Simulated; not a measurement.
# One crystal, many levels of theory: BAs (honeycomb bilayer), part 2 of 2

What gap does each level of theory give for BAs (honeycomb bilayer), and in what time?

Density functionals, hybrids and G0W0, plane waves, PAW. Known limits of the many-body steps: finite bands, screening cutoff and k mesh; no spin-orbit coupling in G0W0.

So far. Step 4 (HSE06 on the 6×6×1 mesh): Over mesh and listed points the gap is 0.635 eV, direct, at k = (0.333, 0.333, 0.000). HSE06 against PBE: 0.635 − 0.265 = +0.370 eV. The runs also differ in occupations, so how much of this comes from the functional alone is not known. Step 5 (G0W0@PBE, 6×6×1 mesh, 443 empty bands, screening to 75 …): Over 5 of 7 irreducible mesh points the G0W0 gap is 0.423 eV, direct, at k = (0.333, 0.333, 0.000). The PBE gap of this run on the mesh is 0.265 eV.

In doubt: masses and optical values from hybrid runs of this build are listed as unsure, which bears on the screening that GW takes from such a start.

**6. G0W0@HSE06, 6×6×1 mesh, 205 empty bands, screening to 45 eV, PAW set soft_1 files**

This step: G0W0 on HSE06, plane waves, PAW; PAW set soft_1.

Input file input.yaml:

```yaml
crystal:
  lattice:
    - [3.3724150749, 0.0, 0.0]
    - [-1.6862075375, 2.920597127, 0.0]
    - [0.0, 0.0, 30.5]
  atoms:
    - { symbol: B, position: [0.3333333333, 0.6666666667, 0.4401952518] }
    - { symbol: As, position: [0.6666666667, 0.3333333333, 0.4402614248] }
    - { symbol: B, position: [0.3333333333, 0.6666666667, 0.5598047482] }
    - { symbol: As, position: [0.0, 0.0, 0.5597385752] }
  periodic: [true, true, false]
kpoints:
  mp_grid: { grid: [6, 6, 1] }
hamiltonian:
  xc: hse06
  pseudopotentials: { kind: paw, paw: { folder: soft_1 } }
scf:
  occupations: { method: fixed }
gw:
  n_empty_bands: 205
  ecut_chi: 45
  qp_bands: [v2, c2]
  qp_kpoints: band_edges
  screening: { model: contour_deformation }
```

On the command line:

```sh
$ dft run input.yaml --threads 4 --pin off --max-ram 17510MiB --backend cpu --events-out ev --progress --plain --runs-dir out
```

Numbers of over 12 decimals in the logs are rounded to 6 here.

The program printed:

```text
[...]
Crystal: 4 atoms, lattice volume = 300.409 Å³
Basis set: ecut = 420 eV, 5897 PW (Γ)
Bands: 22, of which v1, the nominal top of the filled ones, is band 18 counted from 1 (17 counted from 0)
Symmetry: 12 space group operations
[...]
k-points: 7 of 36
[...]
SCF iter   8: F=-10022.629654 eV  HF=-10022.629654 eV  |F-HF|=3.23e-8  |Δ(HF+E_count)|=   6.92e-7  Δρ=9.62e-6  dr2=1.67e-7  ethr=2.76e-8  ⟨swp⟩=3.6  Hψ=430  notcnv=0
[...]
5    19     -3.1570    -7.4685    -3.3345   -10.9627  0.6486    -2.9940    -2.9974  root
     5    20     -2.4862    -7.6742    -3.6300   -11.4486  0.5953    -2.3351    -2.3418  root ?
     6    17     -5.3114   -13.6778     0.9615   -12.8855  0.6523    -5.1455    -5.1422  root
     6    18     -5.3114   -13.6778     0.9615   -12.8855  0.6523    -5.1455    -5.1422  root
     6    19     -4.6766    -7.4817    -2.8457   -10.5060  0.6562    -4.4940    -4.4981  root
     6    20     -3.4634    -7.4315    -3.3416   -11.0246  1.0498    -2.9208    -3.2119  root ?
[key lines of the parts left out:]
Free energy (F): -10025.193618 eV
Fermi energy:    -5.311407 eV
```

The job ended after 3.6 min (4 threads of Arm Neoverse V1, shared host; peak memory 6.3 GiB; 13 min of CPU time).

Numbers from this step:

```yaml
bands_summed: 223
plane_waves_in_the_screening_matrix: 195
g0w0_gap_over_the_corrected_points: 0.6441 eV
k_of_the_valence_top: 0.3333, 0.3333, 0
k_of_the_conduction_bottom: 0.3333, 0.3333, 0
starting_gap_on_the_mesh: 0.6348 eV
z_at_the_valence_top: 0.6523
z_at_the_conduction_bottom: 0.6562
least_direct_g0w0_gap_over_the_corrected_points: 0.6441 eV
```

Over 5 of 7 irreducible mesh points the G0W0 gap is 0.644 eV, direct, at k = (0.333, 0.333, 0.000). The HSE06 gap of this run on the mesh is 0.635 eV. The two states that bound the G0W0 gap lie that far apart at the start, so the correction of the gap is 0.644 − 0.635 = +0.009 eV. G0W0@HSE06 against G0W0@PBE with 461 bands: 0.644 − 0.423 = +0.221 eV. The runs also differ in empty bands (443 and 205) and screening cutoff (eV) (75.0 and 45), so how much of this comes from the start alone is not known. The program marks 3 of the 20 corrected levels as in doubt (Σc rises, Z under floor, Z outside unit interval, energies apart), neither edge state among them.

**7. Gap and time by level**

Each gap is the least one over the points named; times are wall times on shared hosts, not benchmarks. A G0W0 time includes the run's own self-consistent start. Runs with listed points see these and the mesh alone, so an edge that moves elsewhere is missed. Rows marked * are further runs, not shown as steps, whose inputs differ from the G0W0 step on the same start in the columns given; solver thresholds can differ too.

```tsv
level	mesh	files, cutoff	bands summed, screening	points	gap (eV)	valence top	conduction bottom	least direct gap (eV)	time
PBE	6×6×1	soft_1 PAW, 420 eV	-	mesh and path	0.265	(0.333, 0.333, 0.000)	(0.333, 0.333, 0.000)	0.265	2.9 s
PBE+SOC	6×6×1	soft_1 PAW, 420 eV	-	mesh and listed points	0.266	(0.333, 0.333, 0.000)	(0.333, 0.333, 0.000)	0.266	12 s
HSE06	6×6×1	soft_1 PAW, 420 eV	-	mesh and listed points	0.635	(0.333, 0.333, 0.000)	(0.333, 0.333, 0.000)	0.635	55 s
G0W0@PBE*	6×6×1	soft_1 PAW, 420 eV	197, 41 eV	5 of 7 irreducible mesh points	0.400	(0.333, 0.333, 0.000)	(0.333, 0.333, 0.000)	0.400	32 s
G0W0@PBE	6×6×1	soft_1 PAW, 420 eV	461, 75 eV	5 of 7 irreducible mesh points	0.423	(0.333, 0.333, 0.000)	(0.333, 0.333, 0.000)	0.423	2.4 min
G0W0@HSE06	6×6×1	soft_1 PAW, 420 eV	223, 45 eV	5 of 7 irreducible mesh points	0.644	(0.333, 0.333, 0.000)	(0.333, 0.333, 0.000)	0.644	3.6 min
```

**8. Summary of results**

* PBE, over mesh and path: 0.265 eV
* PBE+SOC, over mesh and listed points: 0.266 eV
* HSE06, over mesh and listed points: 0.635 eV
* G0W0@PBE (461 bands, 6×6×1), over 5 of 7 irreducible mesh points: 0.423 eV
* G0W0@HSE06, over 5 of 7 irreducible mesh points: 0.644 eV
* known limits: finite bands, screening cutoff and k mesh; no spin-orbit coupling in G0W0

In words: The rows run from 0.265 eV (PBE) to 0.644 eV (G0W0@HSE06). They differ in bands and screening cutoff of G0W0 and the points over which the gap was sought as well as in level, so only pairs that share these are like for like. PBE+SOC against PBE: 0.266 − 0.265 = +0.001 eV, with the same mesh, set of files (read in its fully relativistic form for the spin-orbit run) and cutoff, and both edges at the same k points. The spin-orbit run sees mesh and listed points alone, so its gap is an upper bound: the coupling can move an edge off these points, and the change over the zone, its sign included where it is small, is not known. G0W0@PBE (461 bands, 6×6×1) moves the gap of its own start on the mesh by 0.423 − 0.265 = +0.158 eV, between the same two levels. Both edges that PBE shows over mesh and path lie at k points where levels were corrected. Levels at other points were not corrected, so a lower G0W0 gap elsewhere in the zone is not ruled out. G0W0@HSE06 moves the gap of its own start on the mesh by 0.644 − 0.635 = +0.009 eV, between the same two levels. Both edges that HSE06 shows over mesh and listed points lie at k points where levels were corrected. Levels at other points were not corrected, so a lower G0W0 gap elsewhere in the zone is not ruled out. What spin-orbit coupling does to the G0W0 levels was not computed, so no sum with the G0W0 gap is formed. For G0W0@PBE: from 197 bands and 41 eV to 461 bands and 75 eV the gap moves by 0.423 − 0.400 = +0.023 eV; bands and screening cutoff rise together, so their parts are not told apart. Two runs can't test a law of convergence, so the limit is not known. The other G0W0 rows are shown at one basis each (223 bands), so their distance from the limit is not known here. For G0W0@PBE (461 bands, 6×6×1): the program marks 5 of the 20 corrected levels as in doubt (Z under floor), neither edge state among them. For G0W0@HSE06: the program marks 3 of the 20 corrected levels as in doubt (Σc rises, Z under floor, Z outside unit interval, energies apart), neither edge state among them. The G0W0 runs are scalar-relativistic. No pair of G0W0 runs that differ in the mesh alone is shown (6×6×1 is a supercell whose nearest images lie 20 Å apart), so the error from the mesh is not known here. G0W0 is shown with one set of atomic data (soft_1 PAW), so the error from the files is not known here.

[Paths, hosts, dates, memory and timing lines, banners, echoed tables and standing remarks are left out of the program output.]

[Logs are printed without paths, hosts, clocks, repeated set-up lines and the standing remarks that a program may print on its own settings, such as how far it seeks lower states.]

[Runs of the session that timed out or met a known fault of the program may be left out.]

[Cells called generated may have been cut or substituted from an entry of the Crystallography Open Database or the Materials Project.]

[Hosts, paths, dates, database ids (printed as entryN), source tags and the programs' standing remarks are cut or masked in the printed files.]
